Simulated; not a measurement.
# 2H-TiCl2 monolayer in a perpendicular field

Aim: how the 2H-TiCl2 monolayer screens a field along its normal, and what the field does to its bands. A positive field points along +c.

Program: an electronic-structure code. Level of theory: plane-wave DFT, PBE-D3(BJ), built-in PAW (set soft_1); PAW set soft_1. Results are calculated unless marked as measured.

## Step 1: Starting point

The cell holds 3 atoms: 2 Cl and 1 Ti. Cell: a = 3.377 Å, b = 3.377 Å, c = 37.619 Å, α = 90.0°, β = 90.0°, γ = 120.0°. Vacuum lies along c.

## Step 2: Relaxation

The starting cell is a guess, so the in-plane lattice and the atoms are relaxed first, with the slab cut off from its images along the normal.

File input.yaml:

```yaml
crystal:
  lattice:
    - [3.37656, 0.0, 0.0]
    - [-1.68828, 2.9241867374, 0.0]
    - [0.0, 0.0, 37.6185624536]
  atoms:
    - { symbol: Cl, position: [0.3333333333, 0.6666666667, 0.4558919555] }
    - { symbol: Ti, position: [0.0, 0.0, 0.5] }
    - { symbol: Cl, position: [0.3333333333, 0.6666666667, 0.5441080445] }
  periodic: [true, true, false]
kpoints:
  mp_grid: { grid: [12, 12, 1] }
hamiltonian:
  xc: pbe
  dispersion: d3bj
  pseudopotentials: { kind: paw, paw: { folder: soft_1 } }
scf:
  occupations: { method: fermi_dirac, width: 0.05 }
  convergence: { dr2_threshold: 1.0e-09 }
relax:
  f_tol: 0.004
  max_steps: 90
  cell: {}
output:
  write_potential: true
  write_density: true
  volumetric_format: npy
```

Run with:

```
> dft run input.yaml --threads 2 --pin off --max-ram 3072MiB --backend cpu --events-out ev --progress --plain --runs-dir out
```

Numbers of over 12 decimals in the logs are rounded to 6 here.

Log:

```text
Warning: relax.cell: scf.convergence.dr2_threshold = 1e-9 eV is looser than the 1.69124510113e-10 eV advised for a relaxation that steers and ends on the stress (1e-10 eV for each atom of the cell: 3, times the square of relax.cell.stress_2d_tol = 0.05 N/m over 13.3 Å (the atoms' height at the walk's start and 5 Å past either face), 3.754e-2 GPa, over a crystal's default 0.05). What an SCF threshold leaves in a stress goes as its square root, and in the free energy as the threshold itself, and one threshold admits the most on a small cell: [figures from the program's tests cut] Set scf.convergence.dr2_threshold to 1.69124510113e-10 eV or tighter. [rest of the remark cut]
Engine: dft, aarch64-unknown-linux-gnu
Pseudopotentials: kind: paw
Pseudopotential: Cl, paw, valence charge 7, recommended cutoff 420 eV (normal), soft_1/Cl.paw
Pseudopotential: Ti, paw, valence charge 12, recommended cutoff 420 eV (normal), soft_1/Ti.paw
Functional definition: PBE
  parameter kappa = 0.804
  parameter beta = 0.066725
  exchange = pbe_x(kappa = kappa, mu = beta*pi^2/3)
  correlation = pbe_c(beta = beta)
Crystal: 3 atoms, lattice volume = 371.434 Å³
Basis set: ecut = 420 eV, 7301 PW (Γ), exchange–correlation on 48×48×512 points (8 copies of the dense FFT grid, shifted against one another)
Bands: 17, of which v1, the nominal top of the filled ones, is band 13 counted from 1 (12 counted from 0)
Symmetry: 12 space group operations
Space group: P-6m2 (ITA 187), of the structure as read, at distance tolerance 7.2e-5 Å
k-points: 19 of 144 (time reversal used)
Non-local potential: Cl, projectors of the file, l = 0: 2, l = 1: 2, l = 2: 1
Non-local potential: Ti, projectors of the file, l = 0: 3, l = 1: 2, l = 2: 3, l = 3: 1
PAW form: soft (Blöchl's): semilocal exchange-correlation on the pseudo side does not see the compensation charge
PAW one-centre angular grid: Cl, 110 points (default); XC on 64 Gauss nodes
PAW one-centre angular grid: Ti, 590 points (default); XC on 64 Gauss nodes
Initial density: superposition of atomic densities (neutral atoms: chi_scale 0, normalization atom)
Initial wavefunctions: pseudopotential atomic-orbital guess
Functional: x = pbe(κ = 0.804, μ = 0.219515), c = pbe(β = 0.066725)
SCF iter   1: F=—  HF=-4663.995648 eV  |F-HF|=—  |Δ(HF+E_count)|=         —  Δρ=1.33e-2  dr2=8.84e-1  ethr=3.10e-3  ⟨swp⟩=15.5  Hψ=3056  notcnv=0
preconditioner: auto → Resta (q_TF=auto, 1.751 Å⁻¹)  ε∞=1.9  [insulator: Δε(μ)=0.881 eV  Ē_g=8.716 eV  σ=0.050 eV  W_gap=1.00  n_scr=20 (ndim 8)  ℏωp=8.2 eV  f_vac=0.807  D(μ)=0.00/eV (n_scr^D=0)  ε∞_Penn≈1.9  vacuum switching on, ρ_ref=5.5e-3 e/Å³]
SCF iter   2: F=—  HF=-4663.764529 eV  |F-HF|=—  |Δ(HF+E_count)|=   2.31e-1  Δρ=5.57e-3  dr2=6.06e-2  ethr=3.10e-3  ⟨swp⟩=2.7  Hψ=756  notcnv=0
SCF iter   3: F=—  HF=-4663.770533 eV  |F-HF|=—  |Δ(HF+E_count)|=   6.00e-3  Δρ=2.79e-3  dr2=2.79e-2  ethr=2.33e-4  ⟨swp⟩=4.6  Hψ=835  notcnv=0
SCF iter   4: F=—  HF=-4663.772932 eV  |F-HF|=—  |Δ(HF+E_count)|=   2.40e-3  Δρ=1.92e-3  dr2=2.51e-2  ethr=1.07e-4  ⟨swp⟩=3.8  Hψ=807  notcnv=0
SCF iter   5: F=—  HF=-4663.769084 eV  |F-HF|=—  |Δ(HF+E_count)|=   3.85e-3  Δρ=4.46e-4  dr2=1.17e-3  ethr=9.66e-5  ⟨swp⟩=2.7  Hψ=572  notcnv=0
SCF iter   6: F=—  HF=-4663.769093 eV  |F-HF|=—  |Δ(HF+E_count)|=   8.62e-6  Δρ=7.42e-5  dr2=1.88e-5  ethr=4.52e-6  ⟨swp⟩=3.4  Hψ=703  notcnv=0
SCF iter   7: F=—  HF=-4663.769115 eV  |F-HF|=—  |Δ(HF+E_count)|=   2.23e-5  Δρ=1.94e-5  dr2=1.35e-6  ethr=7.22e-8  ⟨swp⟩=3.4  Hψ=707  notcnv=0
SCF iter   8: F=—  HF=-4663.769114 eV  |F-HF|=—  |Δ(HF+E_count)|=   7.90e-7  Δρ=3.20e-6  dr2=3.93e-8  ethr=5.20e-9  ⟨swp⟩=3.2  Hψ=623  notcnv=0
SCF iter   9: F=—  HF=-4663.769114 eV  |F-HF|=—  |Δ(HF+E_count)|=   3.12e-9  Δρ=1.14e-6  dr2=2.50e-9  ethr=1.51e-10  ⟨swp⟩=3.9  Hψ=796  notcnv=0
SCF iter  10: F=-4663.769114 eV  HF=-4663.769114 eV  |F-HF|=3.79e-10  |Δ(HF+E_count)|=  4.61e-10  Δρ=2.94e-7  dr2=2.32e-10  ethr=3.85e-12  ⟨swp⟩=11.7  Hψ=2471  notcnv=0
SCF 1 converged in 10 iterations: F = -4663.769114 eV  dr2 = 2.32e-10
  greatest PAW one-centre occupation: 0.999 electrons in one spin orbital (limit 2), on the Ti atom at site 1 (counted from 0), in its partial waves of l = 0
relax step   1: F+E_penalty+E_count = -4663.76911416 eV  Δ(F+E_penalty+E_count) = +0.000e0 eV  max|allowed force component| = 9.530e-1 eV/Å  Δτ_max = 0.0000 Å  P = -4.943 N/m  Ω = 371.434 Å³  fix = [c, alpha, beta]  reactions: c -0.000 N/m  (10 SCF iters, accepted)
Crystal: 3 atoms, lattice volume = 355.703 Å³
Basis set: ecut = 420 eV, 7061 PW (Γ), exchange–correlation on 48×48×512 points (8 copies of the dense FFT grid, shifted against one another)
Initial density: handed on by an earlier stage of this run
Initial wavefunctions: those handed on with the density
iter 1 solved again at ethr=8.24e-4 eV; its pass at ethr=3.10e-3 eV (dr2=2.14e-1 eV) is discarded
SCF iter   1: F=—  HF=-4663.993096 eV  |F-HF|=—  |Δ(HF+E_count)|=         —  Δρ=4.57e-3  dr2=2.22e-1  ethr=8.24e-4  ⟨swp⟩=1.9  Hψ=2991  notcnv=0
preconditioner: auto → Resta (q_TF=auto, 1.764 Å⁻¹)  ε∞=1.9  [insulator: Δε(μ)=1.069 eV  Ē_g=8.901 eV  σ=0.050 eV  W_gap=1.00  n_scr=20 (ndim 8)  ℏωp=8.4 eV  f_vac=0.817  D(μ)=0.00/eV (n_scr^D=0)  ε∞_Penn≈1.9  vacuum switching on, ρ_ref=5.7e-3 e/Å³]
SCF iter   2: F=—  HF=-4663.977480 eV  |F-HF|=—  |Δ(HF+E_count)|=   1.56e-2  Δρ=4.54e-3  dr2=1.23e-1  ethr=8.24e-4  ⟨swp⟩=3.4  Hψ=637  notcnv=0
SCF iter   3: F=—  HF=-4663.952828 eV  |F-HF|=—  |Δ(HF+E_count)|=   2.47e-2  Δρ=9.38e-4  dr2=2.70e-3  ethr=4.73e-4  ⟨swp⟩=4.8  Hψ=913  notcnv=0
SCF iter   4: F=—  HF=-4663.952539 eV  |F-HF|=—  |Δ(HF+E_count)|=   2.89e-4  Δρ=3.01e-4  dr2=2.78e-4  ethr=1.04e-5  ⟨swp⟩=2.8  Hψ=647  notcnv=0
SCF iter   5: F=—  HF=-4663.952535 eV  |F-HF|=—  |Δ(HF+E_count)|=   3.94e-6  Δρ=5.26e-5  dr2=5.91e-6  ethr=1.07e-6  ⟨swp⟩=3.3  Hψ=577  notcnv=0
SCF iter   6: F=—  HF=-4663.952545 eV  |F-HF|=—  |Δ(HF+E_count)|=   9.31e-6  Δρ=1.77e-5  dr2=8.83e-7  ethr=2.27e-8  ⟨swp⟩=3.3  Hψ=745  notcnv=0
SCF iter   7: F=—  HF=-4663.952544 eV  |F-HF|=—  |Δ(HF+E_count)|=   3.99e-7  Δρ=2.68e-6  dr2=1.90e-8  ethr=3.39e-9  ⟨swp⟩=2.9  Hψ=575  notcnv=0
SCF iter   8: F=—  HF=-4663.952544 eV  |F-HF|=—  |Δ(HF+E_count)|=   1.50e-8  Δρ=6.74e-7  dr2=1.97e-9  ethr=7.31e-11  ⟨swp⟩=3.5  Hψ=739  notcnv=0
SCF iter   9: F=-4663.952544 eV  HF=-4663.952544 eV  |F-HF|=1.64e-10  |Δ(HF+E_count)|=  6.01e-10  Δρ=1.89e-7  dr2=2.39e-10  ethr=3.85e-12  ⟨swp⟩=11.8  Hψ=2499  notcnv=0
SCF 2 converged in 9 iterations: F = -4663.952544 eV  dr2 = 2.39e-10
relax step   2: F+E_penalty+E_count = -4663.95254442 eV  Δ(F+E_penalty+E_count) = -1.834e-1 eV  max|allowed force component| = 1.767e-1 eV/Å  Δτ_max = 0.1081 Å  P = -1.716 N/m  Ω = 355.703 Å³  energy of the carried Pulay correction = +2.559e-4 eV  fix = [c, alpha, beta]  reactions: c -0.000 N/m  (9 SCF iters, accepted)
Crystal: 3 atoms, lattice volume = 341.649 Å³
Basis set: ecut = 420 eV, 6821 PW (Γ), exchange–correlation on 48×48×512 points (8 copies of the dense FFT grid, shifted against one another)
iter 1 solved again at ethr=3.01e-5 eV; its pass at ethr=3.10e-3 eV (dr2=7.84e-3 eV) is discarded
SCF iter   1: F=—  HF=-4663.981679 eV  |F-HF|=—  |Δ(HF+E_count)|=         —  Δρ=1.12e-3  dr2=9.05e-3  ethr=3.01e-5  ⟨swp⟩=3.1  Hψ=3233  notcnv=0
preconditioner: auto → Resta (q_TF=auto, 1.776 Å⁻¹)  ε∞=1.9  [insulator: Δε(μ)=0.958 eV  Ē_g=9.216 eV  σ=0.050 eV  W_gap=1.00  n_scr=20 (ndim 8)  ℏωp=8.5 eV  f_vac=0.814  D(μ)=0.00/eV (n_scr^D=0)  ε∞_Penn≈1.9  vacuum switching on, ρ_ref=6.2e-3 e/Å³]
SCF iter   2: F=—  HF=-4663.979406 eV  |F-HF|=—  |Δ(HF+E_count)|=   2.27e-3  Δρ=5.00e-4  dr2=7.16e-4  ethr=3.01e-5  ⟨swp⟩=2.0  Hψ=532  notcnv=0
SCF iter   3: F=—  HF=-4663.979331 eV  |F-HF|=—  |Δ(HF+E_count)|=   7.49e-5  Δρ=2.48e-4  dr2=3.22e-4  ethr=2.76e-6  ⟨swp⟩=3.8  Hψ=627  notcnv=0
SCF iter   4: F=—  HF=-4663.979318 eV  |F-HF|=—  |Δ(HF+E_count)|=   1.39e-5  Δρ=1.65e-4  dr2=1.37e-4  ethr=1.24e-6  ⟨swp⟩=3.2  Hψ=589  notcnv=0
SCF iter   5: F=—  HF=-4663.979295 eV  |F-HF|=—  |Δ(HF+E_count)|=   2.30e-5  Δρ=3.40e-5  dr2=5.47e-6  ethr=5.27e-7  ⟨swp⟩=2.3  Hψ=420  notcnv=0
SCF iter   6: F=—  HF=-4663.979332 eV  |F-HF|=—  |Δ(HF+E_count)|=   3.78e-5  Δρ=1.22e-5  dr2=5.12e-7  ethr=2.10e-8  ⟨swp⟩=3.2  Hψ=716  notcnv=0
SCF iter   7: F=—  HF=-4663.979332 eV  |F-HF|=—  |Δ(HF+E_count)|=   3.02e-7  Δρ=5.11e-6  dr2=1.09e-7  ethr=1.97e-9  ⟨swp⟩=2.6  Hψ=533  notcnv=0
SCF iter   8: F=—  HF=-4663.979332 eV  |F-HF|=—  |Δ(HF+E_count)|=   2.14e-8  Δρ=1.21e-6  dr2=5.25e-9  ethr=4.18e-10  ⟨swp⟩=3.1  Hψ=642  notcnv=0
SCF iter   9: F=-4663.979332 eV  HF=-4663.979332 eV  |F-HF|=4.19e-10  |Δ(HF+E_count)|=  8.42e-10  Δρ=1.93e-7  dr2=1.30e-10  ethr=3.85e-12  ⟨swp⟩=12.2  Hψ=2613  notcnv=0
SCF 3 converged in 9 iterations: F = -4663.979332 eV  dr2 = 1.30e-10
relax step   3: F+E_penalty+E_count = -4663.97933196 eV  Δ(F+E_penalty+E_count) = -2.679e-2 eV  max|allowed force component| = 2.814e-2 eV/Å  Δτ_max = 0.0321 Å  P = +0.057 N/m  Ω = 341.649 Å³  energy of the carried Pulay correction = +4.940e-4 eV  fix = [c, alpha, beta]  reactions: c +0.000 N/m  (9 SCF iters, accepted)
[...]
relax step   4: F+E_penalty+E_count = -4663.97940222 eV  Δ(F+E_penalty+E_count) = -7.026e-5 eV  max|allowed force component| = 5.413e-3 eV/Å  Δτ_max = 0.0030 Å  P = -0.019 N/m  Ω = 341.783 Å³  energy of the carried Pulay correction = +4.917e-4 eV  fix = [c, alpha, beta]  reactions: c -0.000 N/m  (7 SCF iters, accepted)
[...]
relax step   5: F+E_penalty+E_count = -4663.97940686 eV  Δ(F+E_penalty+E_count) = -4.638e-6 eV  max|allowed force component| = 1.723e-3 eV/Å  Δτ_max = 0.0006 Å  P = +0.007 N/m  Ω = 341.689 Å³  energy of the carried Pulay correction = +4.934e-4 eV  fix = [c, alpha, beta]  reactions: c +0.000 N/m  (5 SCF iters, accepted)
Initial wavefunctions: pseudopotential atomic-orbital guess (no wavefunctions were taken with the density)
iter 1 solved again at ethr=3.02e-7 eV; its pass at ethr=3.10e-3 eV (dr2=7.85e-5 eV) is discarded
SCF iter   1: F=—  HF=-4663.978682 eV  |F-HF|=—  |Δ(HF+E_count)|=         —  Δρ=2.86e-5  dr2=3.52e-7  ethr=3.02e-7  ⟨swp⟩=5.8  Hψ=4544  notcnv=0
preconditioner: auto → Resta (q_TF=auto, 1.776 Å⁻¹)  ε∞=1.9  [insulator: Δε(μ)=0.930 eV  Ē_g=9.198 eV  σ=0.050 eV  W_gap=1.00  n_scr=20 (ndim 8)  ℏωp=8.5 eV  f_vac=0.815  D(μ)=0.00/eV (n_scr^D=0)  ε∞_Penn≈1.9  vacuum switching on, ρ_ref=6.1e-3 e/Å³]
SCF iter   2: F=—  HF=-4663.978721 eV  |F-HF|=—  |Δ(HF+E_count)|=   3.93e-5  Δρ=1.54e-5  dr2=1.79e-7  ethr=1.35e-9  ⟨swp⟩=3.5  Hψ=784  notcnv=0
SCF iter   3: F=—  HF=-4663.978721 eV  |F-HF|=—  |Δ(HF+E_count)|=   4.31e-7  Δρ=6.56e-6  dr2=1.79e-7  ethr=6.87e-10  ⟨swp⟩=3.5  Hψ=697  notcnv=0
SCF iter   4: F=—  HF=-4663.978721 eV  |F-HF|=—  |Δ(HF+E_count)|=   3.60e-8  Δρ=2.08e-6  dr2=2.74e-8  ethr=6.87e-10  ⟨swp⟩=2.2  Hψ=563  notcnv=0
SCF iter   5: F=—  HF=-4663.978721 eV  |F-HF|=—  |Δ(HF+E_count)|=   3.97e-9  Δρ=6.59e-7  dr2=1.12e-9  ethr=1.05e-10  ⟨swp⟩=3.4  Hψ=555  notcnv=0
SCF iter   6: F=-4663.978721 eV  HF=-4663.978721 eV  |F-HF|=1.67e-10  |Δ(HF+E_count)|=  5.92e-10  Δρ=2.07e-7  dr2=3.32e-10  ethr=3.85e-12  ⟨swp⟩=13.8  Hψ=2774  notcnv=0
SCF 6 converged in 6 iterations: F = -4663.978721 eV  dr2 = 3.32e-10
relax step   6: F+E_penalty+E_count = -4663.97872133 eV  Δ(F+E_penalty+E_count) = +6.855e-4 eV  max|allowed force component| = 2.167e-3 eV/Å  Δτ_max = 0.0000 Å  P = +0.013 N/m  Ω = 341.689 Å³  fix = [c, alpha, beta]  reactions: c +0.000 N/m  stress off target by 1.33e-2 N/m on what of the cell is left free  SCF on the basis re-selected at this cell (its energy is not comparable with the rows above)  (6 SCF iters)
basis re-selected at this cell: Δ(F+E_penalty+E_count) = +6.855e-4 eV, ΔP = +0.006 N/m vs the last step (what re-selecting the basis moved, of the pressure what is left beyond the Pulay correction that the steps carried, after the strain that the cell walked since its last selection, with what the two solves' SCF thresholds leave and, on support functions, any second-order correction that the steps lacked; it is no m [...]
SCF converged after 6 iterations
Free energy (F): -4663.978721 eV
Harris-Foulkes:  -4663.978721 eV  (|F-HF|=1.67e-10)
Internal energy: -4663.978712 eV  (E = F + TS)
E sigma→0 (E₀):  -4663.978716 eV
Entropy (-TS):   -0.000010 eV (-0.003 meV/atom)
Fermi energy:    -3.797286 eV
--- Per-component energies (eV) ---
  E_band       = -561.834733
  E_kinetic    = 588.611095
  E_local      = -54924.411235  (includes V_loc(G=0)·N_el)
  E_nonlocal   = 123.802765
  E_hartree    = 27104.449164
  E_xc         = -332.192029
  E_vxc        = -380.074316  (∫ρ·V_xc dr)
  E_paw        = -2360.193007  (= ΣΔE_a)
  E_vpaw       = -178.660113  (= ΣTr[D̂ρ^β])
  E_aug_tail   = 0.000135  (compensation charges beyond the density's cutoff)
  E_ewald      = 25136.699924
  E_disp       = -0.745524  (pairwise vdW)
  E_smearing   = -0.000010  (= −TS)
  E_closure    = 0.000000  (closes the sum)
  Σ components = -4663.978721   (vs F -4663.978721, Δ=0.00e0)
--- Forces (eV/Å), atoms counted from 1 ---
  atom   1  Cl    -0.00000000    -0.00000000    -0.00216653
  atom   2  Ti     0.00000000     0.00000000     0.00000000
  atom   3  Cl    -0.00000000    -0.00000000     0.00216653
  max |Σ_I F_I| component: 3.70e-17 eV/Å
--- 2D stress c σ (N/m, compression-positive) ---
        0.013290      -0.000000      -0.000000
        0.000000       0.013290      -0.000000
       -0.000000      -0.000000       0.000000
  P = ½ c Tr σ = 0.0133 N/m
--- Band table (eV; the first three rows and the last of 19) ---
  k-point 0: bands = [... 9 lower, -8.2644, -7.8810, -7.8810, -4.4674, -3.1754, -3.1754, -2.8810, -2.8810]
  k-point 1: bands = [... 9 lower, -8.2728, -8.0991, -7.9781, -4.4882, -3.2243, -3.1522, -2.8903, -2.7919]
  k-point 2: bands = [... 9 lower, -8.5743, -8.3005, -8.2228, -4.6049, -3.2405, -3.0647, -2.8345, -2.5774]
  k-point 18: bands = [... 9 lower, -10.1581, -9.9290, -8.8466, -4.2078, -2.9168, -2.3920, -2.0774, -1.6338]
  the weakly bound empty levels are not read free of the cell's end (no_gap_told)
--- Relaxed structure (5 steps of the walk, 5 accepted, 1 SCFs on fresh bases) ---
  F+E_penalty+E_count = -4663.97872133 eV   max|allowed force component| = 2.167e-3 eV/Å   (the final SCF, on the basis selected at the relaxed cell)
  cell:  # Å, volume = 341.6886 Å³
    - [3.238537, -7.66182219320059e-18, 0]
    - [-1.619268, 2.804655, 0]
    - [0, 0, 37.6185624536]
  atoms:
    - { symbol: Cl, position: [0.333333, 0.666667, 0.457848] }
    - { symbol: Ti, position: [0, -2.878355989888597e-17, 0.500000] }
    - { symbol: Cl, position: [0.333333, 0.666667, 0.542152] }
```

Wall time 57 s (2 threads of Arm Neoverse N1, shared host); peak memory 0.54 GiB.

Relaxation path:

```csv
step,energy less that of the first step (eV),largest force component (eV/Å),volume (Å³)
1,0.0000,0.9530,371.43
2,-0.1834,0.1767,355.70
3,-0.2102,0.0281,341.65
4,-0.2103,0.0054,341.78
5,-0.2103,0.0017,341.69
6*,-0.2096,0.0022,341.69
```

Relaxation steps marked * repeat the geometry before them on a plane-wave basis chosen anew for their cell, so energy and pressure can jump there.

Forces are held to the 12 operations that the run works with; a distortion that breaks them can't arise in this run.

| cell as run | before | after | change |
| --- | --- | --- | --- |
| a (Å) | 3.377 | 3.239 | -4.1 % |
| b (Å) | 3.377 | 3.239 | -4.1 % |

The atoms that moved most (Å, along periodic axes as changes of fractional coordinates times the final cell, across vacuum about the mean position):

| atom | dx | dy | dz | length |
| --- | --- | --- | --- | --- |
| Cl3 | 0.000 | 0.000 | -0.074 | 0.074 |
| Cl1 | 0.000 | 0.000 | 0.074 | 0.074 |

The relaxed structure:

```cif
data_structure
_symmetry_space_group_name_H-M 'P 1'
_symmetry_Int_Tables_number 1
_cell_length_a 3.2385
_cell_length_b 3.2385
_cell_length_c 37.6186
_cell_angle_alpha 90.000
_cell_angle_beta 90.000
_cell_angle_gamma 120.000
_cell_volume 341.69
loop_
_atom_site_label
_atom_site_type_symbol
_atom_site_fract_x
_atom_site_fract_y
_atom_site_fract_z
_atom_site_occupancy
Cl1 Cl 0.33333 0.66667 0.45785 1
Ti2 Ti 0.00000 0.00000 0.50000 1
Cl3 Cl 0.33333 0.66667 0.54215 1
```

The lattice constant a goes from 3.377 to 3.239 Å.

(Continued in part 2 of 2.)

[Logs are printed without paths, hosts, clocks, repeated set-up lines and the standing remarks that a program may print on its own settings, such as how far it seeks lower states.]

[Hosts, paths, dates, database ids (printed as entryN), source tags and the programs' standing remarks are cut or masked in the printed files.]

[Maps of the electrostatic potential energy from the program leave out the sawtooth potential of an applied field or a dipole correction, so their vacuum need not be flat; planar profiles and work functions include it.]
